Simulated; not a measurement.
# The stack of 1T-ZrS2 under 1T-PtSe2, shifted by a third of the diagonal under a gate, part 2 of 4

How does the stack of 1T-ZrS2 under 1T-PtSe2, shifted by a third of the diagonal take up charge from its gate?

Plane-wave DFT, PBE-D3(BJ), built-in PAW.

So far. Step 2 (Relaxing the slab): The lattice constant a goes from 3.715 to 3.678 Å.

## 3. Gated layer, added electrons 0, start network

The slab is cut off from its images along the normal. A charged sheet stands for each gate, the layer takes the opposite charge, and a barrier ahead of the sheet keeps electrons from leaking to it. The uncharged case sets the zero; a dense mesh is needed because few carriers fill a small part of the zone.

The cell differs from the one that the last finished run ended in (c 47.969 → 46.987 Å).

input.yaml

```yaml
crystal:
  lattice:
    - [3.677764667, 0.0, 0.0]
    - [-1.8388823335, 3.1850376308, 0.0]
    - [0.0, 0.0, 46.9869084498]
  atoms:
    - { symbol: S, position: [0.6666666667, 0.3333333333, 0.4096885842] }
    - { symbol: Zr, position: [0.0, 0.0, 0.4404202439] }
    - { symbol: S, position: [0.3333333333, 0.6666666667, 0.471109278] }
    - { symbol: Se, position: [0.0, 0.0, 0.5333503276] }
    - { symbol: Pt, position: [0.3333333333, 0.6666666667, 0.5617543288] }
    - { symbol: Se, position: [0.6666666667, 0.3333333333, 0.5903114158] }
  periodic: [true, true, false]
  symmetry: { detect: true }
kpoints:
  mp_grid: { grid: [36, 36, 1] }
  band_path:
    path: [[0, 0, 0], [0.5, 0, 0], [0.33333333, 0.33333333, 0], [0, 0, 0]]
    npoints: 16
hamiltonian:
  xc: pbe
  dispersion: d3bj
scf:
  occupations: { method: fermi_dirac, width: 0.05 }
  convergence: { dr2_threshold: 1.0e-10 }
output:
  forces: true
  eigenvalues: true
  dos: { projected: true, e_range: [-3, 3], de: 0.01 }
  write_potential: true
  write_density: true
  volumetric_format: npy
  elf: true
external_charges:
  - { charge: 0, barrier: 10, axis: 3, height: 32.237, sigma: 0.25 }
```

Launch:

```
$ dft run input.yaml --threads 4 --pin off --max-ram 12288MiB --backend cpu --events-out ev --progress --plain --runs-dir out
```

Numbers of over 12 decimals in the logs are rounded to 6 here.

Output:

```text
[...]
Crystal: 6 atoms, lattice volume = 550.396 Å³
Basis set: ecut = 420 eV, 10741 PW (Γ), exchange–correlation on 50×50×640 points (8 copies of the dense FFT grid, shifted against one another)
Bands: 45, of which v1, the nominal top of the filled ones, is band 37 counted from 1 (36 counted from 0)
Symmetry: 6 space group operations
[...]
k-points: 127 of 1296 (time reversal used)
[...]
SCF iter   1: F=—  HF=-29456.913590 eV  |F-HF|=—  |Δ(HF+E_count)|=         —  Δρ=1.35e-3  dr2=1.14e-1  ethr=1.77e-3  ⟨swp⟩=16.7  Hψ=38940  notcnv=0  defer=16
[...]
SCF iter  17: F=-29456.902432 eV  HF=-29456.902432 eV  |F-HF|=5.24e-10  |Δ(HF+E_count)|=  2.76e-10  Δρ=4.06e-8  dr2=2.40e-11  ethr=1.00e-12  ⟨swp⟩=23.3  Hψ=40386  notcnv=0
SCF 1 converged in 17 iterations: F = -29456.902432 eV  dr2 = 2.40e-11
[...]
NSCF: frozen V_eff on 49 k-points
WARN: The output density's exchange-correlation potential varies sharply where the density is thin. Do not read a vacuum level from v_tot or v_xc, or from such a field of the output density. On a cell that repeats whose density bears no net charge and no dipole along the vacuum's axis use v_es (v_loc + v_h of the components); under efield.dipole_correction with no amplitude use v_es + v_field, which holds any externa [...]
SCF converged after 17 iterations
Free energy (F): -29456.902432 eV
[...]
Internal energy: -29456.901593 eV  (E = F + TS)
E sigma→0 (E₀):  -29456.902013 eV
Entropy (-TS):   -0.000839 eV (-0.140 meV/atom)
Fermi energy:    -5.379735 eV
[...]
--- Forces (eV/Å), atoms and charges each counted from 1 ---
  atom   1  S      0.00000000    -0.00000000    -0.00022236
  atom   2  Zr     0.00000000     0.00000000     0.00038757
  atom   3  S      0.00000000     0.00000000    -0.00032716
  atom   4  Se     0.00000000    -0.00000000    -0.00019500
  atom   5  Pt    -0.00000000    -0.00000000     0.00020483
  atom   6  Se     0.00000000     0.00000000    -0.00040630
  external charge   1     0.00000000     0.00000000     0.00055872
  max |Σ_I F_I| component, the external charges' with the atoms': 3.08e-7 eV/Å
--- Band table (eV; the first three rows and the last of 127) ---
  k-point 0: bands = [... 33 lower, -6.4239, -6.0200, -5.6874, -5.6874, -4.6981, -4.6981, -3.7155, -2.7321, ... 4 higher]
  k-point 1: bands = [... 33 lower, -6.4494, -6.0220, -5.6860, -5.6806, -4.6834, -4.6674, -3.7039, -2.7992, ... 4 higher]
  k-point 2: bands = [... 33 lower, -6.5198, -6.0268, -5.6830, -5.6641, -4.6513, -4.5816, -3.6700, -2.9777, ... 4 higher]
  k-point 126: bands = [... 33 lower, -7.9334, -7.7851, -6.6997, -6.6493, -4.0900, -4.0030, -3.8487, -3.2175, ... 4 higher]
```

Elapsed: 3.2 min, on 4 threads of Arm Neoverse V1, shared host; peak memory 2.4 GiB.

This step gave:

```yaml
energy_at_zero_smearing: -29456.9020 eV
gap_along_the_path: 0.4513 eV
smallest_direct_gap_along_the_path: 0.9893 eV
gap_the_smaller_of_path_and_mesh: 0.4513 eV
potential_beyond_the_upper_barrier_and_gate_less_the_barrier_from_the_fermi_level: 5.295 eV
```

Running mean over a fixed 2.8 Å (it still follows the layers) of the planar mean; beyond a gate it holds the 10 eV model barrier. Table of electron's electrostatic potential energy less the Fermi level by z:

z (Å), electron's electrostatic potential energy less the Fermi level (eV) and a bar from the least value:
```
        4        5.5 ##################
        5        5.5 ##################
        6        5.5 ##################
        7        5.5 ##################
        8        5.5 ##################
        9        5.5 ##################
       10        5.5 ##################
       11        5.5 ##################
       12        5.5 ##################
       13        5.5 ##################
       14        5.5 ##################
       15        5.5 ##################
       16        5.5 ##################
       17        5.2 #################
       18        2.3 ##############
       19       -2.4 ########
       20       -8.1 #
       21       -8.7 
       22       -5.1 ####
       23       -0.3 ###########
       24        0.6 ############
       25       -3.7 ######
       26       -7.7 #
       27       -7.4 ##
       28       -2.3 ########
       29        2.3 ##############
       30        4.9 #################
       31        6.0 ##################
       32        9.4 #######################
       33       13.0 ###########################
       34       15.3 ##############################
       35       15.3 ##############################
       36       15.3 ##############################
       37       15.3 ##############################
       38       15.3 ##############################
       39       15.3 ##############################
       40       15.3 ##############################
       41       15.3 ##############################
       42       15.3 ##############################
       43       15.3 ##############################
```

The density of states has structure finer than the step of the table below, so its rows give means over 0.1 eV, whole bins alone (the curve runs from -3 to 2.19 eV). Peaks (eV: height): -2.95: 9.13, -2.62: 14.9, -2.58: 14.0, -1.71: 9.55, -1.48: 9.28, -0.62: 10.8, 1.98: 9.11.

Table of density of states by energy, zero at the Fermi level of the run, which the smearing sets inside the gap; means over each step:

energy (eV), density of states (states/eV a cell) and a bar:
```
     -2.9        4.4 ##########
     -2.8        3.4 ########
     -2.7        6.0 ##############
     -2.6       12.6 ##############################
     -2.5        7.6 ##################
     -2.4        3.8 #########
     -2.3        3.8 #########
     -2.2        5.8 ##############
     -2.1        6.0 ##############
     -2.0        4.9 ############
     -1.9        3.6 #########
     -1.8        4.2 ##########
     -1.7        7.5 ##################
     -1.6        6.0 ##############
     -1.5        6.9 ################
     -1.4        3.1 #######
     -1.3        2.6 ######
     -1.2        3.4 ########
     -1.1        3.1 #######
     -1.0        2.6 ######
     -0.9        2.6 ######
     -0.8        2.7 ######
     -0.7        3.5 ########
     -0.6        5.0 ############
     -0.5        2.5 ######
     -0.4        2.8 #######
     -0.3        3.7 #########
     -0.2        0.0 
     -0.1        0.0 
      0.0        0.0 
      0.1        0.0 
      0.2        0.6 #
      0.3        1.3 ###
      0.4        1.4 ###
      0.5        1.6 ####
      0.6        1.7 ####
      0.7        2.4 ######
      0.8        3.0 #######
      0.9        2.4 ######
      1.0        2.7 ######
      1.1        2.9 #######
      1.2        4.9 ############
      1.3        5.8 ##############
      1.4        3.9 #########
      1.5        3.1 #######
      1.6        3.0 #######
      1.7        4.1 ##########
      1.8        4.8 ###########
      1.9        5.2 ############
      2.0        7.6 ##################
      2.1        6.5 ################
```

Projected DOS per atom over height of the atomic layer and energy from the Fermi level. Layers: S Zr S Se Pt Se from below.

Ten even steps from '_' (0.00 states/eV) to '@' (5.11 states/eV), each cell a mean:
```
__==__::::::
__::__::..::
__..__......
__::__......
__--__......
__--________
__--________
__::________
____________
____________
______::__..
______::..::
______::..::
______......
______......
::__::......
::__::::::::
::__::______
--__--__..__
..__..__==..
..__....@@..
::....__..__
```
Columns: height of the atomic layer (Å) from 19.2 to 27.7 (not evenly spaced); rows upwards: energy from the Fermi level (eV) from -2.98 to 2.17.

The electronic bands at the labelled points (eV, zero at the Fermi level of the run, which the smearing sets inside the gap):

```
  point  band 34  band 35  band 36  band 37  band 38  band 39  band 40  band 41
      Γ    -1.04    -0.64    -0.31    -0.31     0.68     0.68     1.66     2.65
halfway    -1.52    -0.94    -0.65    -0.63     0.53     1.16     1.83     2.23
      M    -2.20    -2.14    -1.93    -1.79     0.19     2.12     2.34     2.39
halfway    -2.66    -2.20    -1.55    -1.31     0.85     1.54     1.90     2.33
      K    -2.55    -2.41    -1.32    -1.27     1.29     1.38     1.53     2.16
halfway    -1.56    -1.24    -0.96    -0.43     1.08     1.26     1.47     1.70
      Γ    -1.04    -0.64    -0.31    -0.31     0.68     0.68     1.66     2.65
```

Valence density in the ca plane at fractional y = 0.000, with atoms of Zr and Se within 0.2 Å of it. It is the smooth field of the valence electrons, not physical close to the nuclei.

Ten steps, logarithmic in the rise over the least value, from '0' (0 e/Å³) to '9' (31 e/Å³), each cell a mean:
```
00000135554200000126884210000000000000000000
00000023443100000013442110000000000000000000
00001111221110000011221111110000000000000000
00011111011111000000111111111100000000000000
00011111001111100000001222221100000000000000
00011111001111100000011122221100000000000000
00001111111111000001111111111000000000000000
00000112332100000012332111000000000000000000
00000024554100000124763110000000000000000000
00000135554200000137995210000000000000000000
```
Columns run along c (16.0 Å, from fractional 0.38 to 0.72 of the cell), rows up along a (3.7 Å). Atoms in or near the plane, at fractional coordinates: Zr at (0.44, 0.00), Se at (0.53, 0.00).

Electrostatic potential energy in the ca plane at fractional y = 0.000, with atoms of Zr and Se within 0.2 Å of it. With pseudopotentials it is smooth inside the atoms' cores, unlike the true potential.

Ten even steps from '0' (-42 eV) to '9' (0 eV), each cell a mean:
```
99999999999999999999872000058999985566368999
99999999999999999999875100368999997444589999
99999999999999999999987655688999998766788888
99999999999999999999888888888899999998887888
99999999999999999998888888888899999999877777
99999999999999999998888888888899999999877777
99999999999999999999888767788999999888888888
99999999999999999999986322578999998544688999
99999999999999999999873000168999985454379999
99999999999999999999861000047999984576468999
```
Columns run along c (16.0 Å, from fractional 0.25 to 0.60 of the cell; values clipped at the 3rd and 97th percentile), rows up along a (3.7 Å). Atoms in or near the plane, at fractional coordinates: Zr at (0.44, 0.00), Se at (0.53, 0.00).

ELF in the ca plane at fractional y = 0.000, with atoms of Zr and Se within 0.2 Å of it. It is the smooth field of the valence electrons, not physical close to the nuclei.

Ten even steps from '0' (0.00) to '9' (0.87), each cell a mean:
```
00000000000287586100017996367510000000000000
00000001222158873122004898887421111100000000
00000013566422322565201578775322444431000000
00000135788742126888510134443334677654200000
00000246889863247898720001223334788775210000
00000146888852137888620012233334677764210000
00000024677631114777410356654323566542100000
00000001344236652343102788886322232210000000
00000000111278885111006997577410000000000000
00000000000385277100017994147510000000000000
```
Columns run along c (16.0 Å, from fractional 0.33 to 0.67 of the cell), rows up along a (3.7 Å). Atoms in or near the plane, at fractional coordinates: Zr at (0.44, 0.00), Se at (0.53, 0.00).

The gap, the smaller of path and mesh, is 0.451 eV.

## 4. Gated layer, added electrons 1×10¹³ per cm², start atoms

input.yaml, the sections that differ from step 3:

```yaml
total_charge: -0.011714
kpoints:
  mp_grid: { grid: [36, 36, 1] }
output:
  forces: true
  eigenvalues: true
  write_potential: true
  write_density: true
  volumetric_format: npy
external_charges:
  - { charge: 0, barrier: 10, axis: 3, height: 32.237, sigma: 0.25 }
  - { charge: 0.011714, axis: 3, height: 33.737, sigma: 0.5 }
# crystal, hamiltonian, scf: as in step 3
```

Output:

```text
[...]
Crystal: 6 atoms, lattice volume = 550.396 Å³
Basis set: ecut = 420 eV, 10741 PW (Γ), exchange–correlation on 50×50×640 points (8 copies of the dense FFT grid, shifted against one another)
Bands: 45, of which v1, the nominal top of the filled ones, is band 37 counted from 1 (36 counted from 0)
Symmetry: 6 space group operations
[...]
k-points: 127 of 1296 (time reversal used)
[...]
SCF iter   1: F=—  HF=-29458.760585 eV  |F-HF|=—  |Δ(HF+E_count)|=         —  Δρ=3.44e-2  dr2=1.81e1  ethr=3.10e-3  ⟨swp⟩=16.9  Hψ=37971  notcnv=0  defer=3
[...]
SCF iter  17: F=-29456.958200 eV  HF=-29456.958200 eV  |F-HF|=2.59e-9  |Δ(HF+E_count)|=  5.38e-10  Δρ=1.54e-7  dr2=9.78e-11  ethr=1.00e-12  ⟨swp⟩=24.8  Hψ=50552  notcnv=0
SCF 1 converged in 17 iterations: F = -29456.958200 eV  dr2 = 9.78e-11
[...]
SCF converged after 17 iterations
Free energy (F): -29456.958200 eV
[...]
Internal energy: -29456.956017 eV  (E = F + TS)
E sigma→0 (E₀):  -29456.957108 eV
Entropy (-TS):   -0.002184 eV (-0.364 meV/atom)
Fermi energy:    -4.776348 eV
[...]
--- Forces (eV/Å), atoms and charges each counted from 1 ---
  atom   1  S      0.00000000    -0.00000000     0.00138405
  atom   2  Zr    -0.00000000     0.00000000    -0.02558784
  atom   3  S      0.00000000     0.00000000     0.02286106
  atom   4  Se    -0.00000000    -0.00000000    -0.00157202
  atom   5  Pt     0.00000000    -0.00000000     0.00227985
  atom   6  Se     0.00000000     0.00000000     0.00099373
  external charge   1     0.00000000     0.00000000     0.00070203
  external charge   2     0.00000000     0.00000000    -0.00105979
  max |Σ_I F_I| component, the external charges' with the atoms': 1.08e-6 eV/Å
--- Band table (eV; the first three rows and the last of 127) ---
  k-point 0: bands = [... 33 lower, -5.9353, -5.6155, -5.3060, -5.3060, -4.2047, -4.2047, -3.2260, -2.3518, ... 4 higher]
  k-point 1: bands = [... 33 lower, -5.9607, -5.6200, -5.3046, -5.2970, -4.1901, -4.1740, -3.2146, -2.4188, ... 4 higher]
  k-point 2: bands = [... 33 lower, -6.0308, -5.6325, -5.3017, -5.2751, -4.1582, -4.0883, -3.1815, -2.5968, ... 4 higher]
  k-point 126: bands = [... 33 lower, -7.4529, -7.3598, -6.3243, -6.2605, -3.6586, -3.6175, -3.4110, -2.7271, ... 4 higher]
```

Run time: 3 min. Hardware: 4 threads; peak memory 2.4 GiB; 12 min of CPU time.

This step gave:

```yaml
energy_at_zero_smearing: -29456.9571 eV
potential_beyond_the_upper_barrier_and_gate_less_the_barrier_from_the_fermi_level: 4.197 eV
```

Against the uncharged case this takes +1.10 V.

## 5. Gated layer, added electrons 2×10¹³ per cm², start atoms

input.yaml, as its differences from that of step 4:

```diff
@@ -14,3 +14,3 @@
   symmetry: { detect: true }
-total_charge: -0.011714
+total_charge: -0.023428
 kpoints:
@@ -31,2 +31,2 @@
   - { charge: 0, barrier: 10, axis: 3, height: 32.237, sigma: 0.25 }
-  - { charge: 0.011714, axis: 3, height: 33.737, sigma: 0.5 }
+  - { charge: 0.023428, axis: 3, height: 33.737, sigma: 0.5 }
```

Output:

```text
[...]
Crystal: 6 atoms, lattice volume = 550.396 Å³
Basis set: ecut = 420 eV, 10741 PW (Γ), exchange–correlation on 50×50×640 points (8 copies of the dense FFT grid, shifted against one another)
Bands: 45, of which v1, the nominal top of the filled ones, is band 37 counted from 1 (36 counted from 0)
Symmetry: 6 space group operations
[...]
k-points: 127 of 1296 (time reversal used)
[...]
--- Band table (eV; the first three rows and the last of 127) ---
  k-point 0: bands = [... 33 lower, -5.4421, -5.2140, -4.9358, -4.9358, -3.7054, -3.7054, -2.7314, -1.9829, ... 4 higher]
  k-point 1: bands = [... 33 lower, -5.4673, -5.2211, -4.9345, -4.9237, -3.6909, -3.6748, -2.7202, -2.0497, ... 4 higher]
  k-point 2: bands = [... 33 lower, -5.5372, -5.2434, -4.9318, -4.8945, -3.6593, -3.5893, -2.6884, -2.2266, ... 4 higher]
  k-point 126: bands = [... 33 lower, -6.9688, -6.9311, -5.9604, -5.8813, -3.2600, -3.2432, -2.9458, -2.2314, ... 4 higher]
[key lines of the parts left out:]
SCF converged after 17 iterations
Free energy (F): -29457.002173 eV
Fermi energy:    -4.242336 eV
```

Elapsed: 2.9 min, on 4 threads; peak memory 2.4 GiB; 12 min of CPU time.

Against the uncharged case this takes +2.13 V.

## 6. Gated layer, added electrons 4×10¹³ per cm², start atoms

input.yaml, as its differences from that of step 5:

```diff
@@ -14,3 +14,3 @@
   symmetry: { detect: true }
-total_charge: -0.023428
+total_charge: -0.046855
 kpoints:
@@ -31,2 +31,2 @@
   - { charge: 0, barrier: 10, axis: 3, height: 32.237, sigma: 0.25 }
-  - { charge: 0.023428, axis: 3, height: 33.737, sigma: 0.5 }
+  - { charge: 0.046855, axis: 3, height: 33.737, sigma: 0.5 }
```

Output:

```text
[...]
Crystal: 6 atoms, lattice volume = 550.396 Å³
Basis set: ecut = 420 eV, 10741 PW (Γ), exchange–correlation on 50×50×640 points (8 copies of the dense FFT grid, shifted against one another)
Bands: 45, of which v1, the nominal top of the filled ones, is band 37 counted from 1 (36 counted from 0)
Symmetry: 6 space group operations
[...]
k-points: 127 of 1296 (time reversal used)
[...]
--- Band table (eV; the first three rows and the last of 127) ---
  k-point 0: bands = [... 33 lower, -4.4656, -4.4083, -4.2059, -4.2059, -2.7122, -2.7122, -1.7483, -1.2588, ... 4 higher]
  k-point 1: bands = [... 33 lower, -4.4899, -4.4125, -4.2053, -4.1855, -2.6980, -2.6818, -1.7378, -1.3251, ... 4 higher]
  k-point 2: bands = [... 33 lower, -4.5580, -4.4637, -4.2041, -4.1370, -2.6669, -2.5966, -1.7138, -1.4947, ... 4 higher]
  k-point 126: bands = [... 33 lower, -6.0582, -6.0094, -5.2463, -5.1323, -2.5177, -2.5102, -1.9796, -1.2457, ... 4 higher]
[key lines of the parts left out:]
SCF converged after 16 iterations
Free energy (F): -29457.056046 eV
Fermi energy:    -3.214641 eV
```

Wall time 2.8 min (4 threads); peak memory 2.4 GiB; 11 min of CPU time.

Against the uncharged case this takes +4.16 V.

## 7. Gated layer, added electrons 7×10¹³ per cm², start atoms

input.yaml, as its differences from that of step 6:

```diff
@@ -14,3 +14,3 @@
   symmetry: { detect: true }
-total_charge: -0.046855
+total_charge: -0.081997
 kpoints:
@@ -31,2 +31,2 @@
   - { charge: 0, barrier: 10, axis: 3, height: 32.237, sigma: 0.25 }
-  - { charge: 0.046855, axis: 3, height: 33.737, sigma: 0.5 }
+  - { charge: 0.081997, axis: 3, height: 33.737, sigma: 0.5 }
```

Output:

```text
[...]
Crystal: 6 atoms, lattice volume = 550.396 Å³
Basis set: ecut = 420 eV, 10741 PW (Γ), exchange–correlation on 50×50×640 points (8 copies of the dense FFT grid, shifted against one another)
Bands: 45, of which v1, the nominal top of the filled ones, is band 37 counted from 1 (36 counted from 0)
Symmetry: 6 space group operations
[...]
k-points: 127 of 1296 (time reversal used)
[...]
--- Band table (eV; the first three rows and the last of 127) ---
  k-point 0: bands = [... 33 lower, -3.1429, -3.1429, -3.0328, -3.0328, -1.3366, -1.3366, -0.3853, -0.1276, ... 4 higher]
  k-point 1: bands = [... 33 lower, -3.1567, -3.1250, -3.0426, -3.0279, -1.3225, -1.3062, -0.3768, -0.1929, ... 4 higher]
  k-point 2: bands = [... 33 lower, -3.2406, -3.2082, -3.0575, -2.9587, -1.2922, -1.2214, -0.4169, -0.3001, ... 4 higher]
  k-point 126: bands = [... 33 lower, -4.7677, -4.6707, -4.1270, -3.9680, -1.3914, -1.3759, -0.6135, 0.1229, ... 4 higher]
[key lines of the parts left out:]
SCF converged after 16 iterations
Free energy (F): -29457.055821 eV
Fermi energy:    -1.824062 eV
```

Wall time 2.8 min (4 threads); peak memory 2.4 GiB; 11 min of CPU time.

Against the uncharged case this takes +6.92 V.

(Part 2 of 4 ends here.)

[Logs are printed without paths, hosts, clocks, repeated set-up lines and the standing remarks that a program may print on its own settings, such as how far it seeks lower states.]

[Hosts, paths, dates, database ids (printed as entryN), source tags and the programs' standing remarks are cut or masked in the printed files.]

[Maps of the electrostatic potential energy from the program leave out the sawtooth potential of an applied field or a dipole correction, so their vacuum need not be flat; planar profiles and work functions include it.]
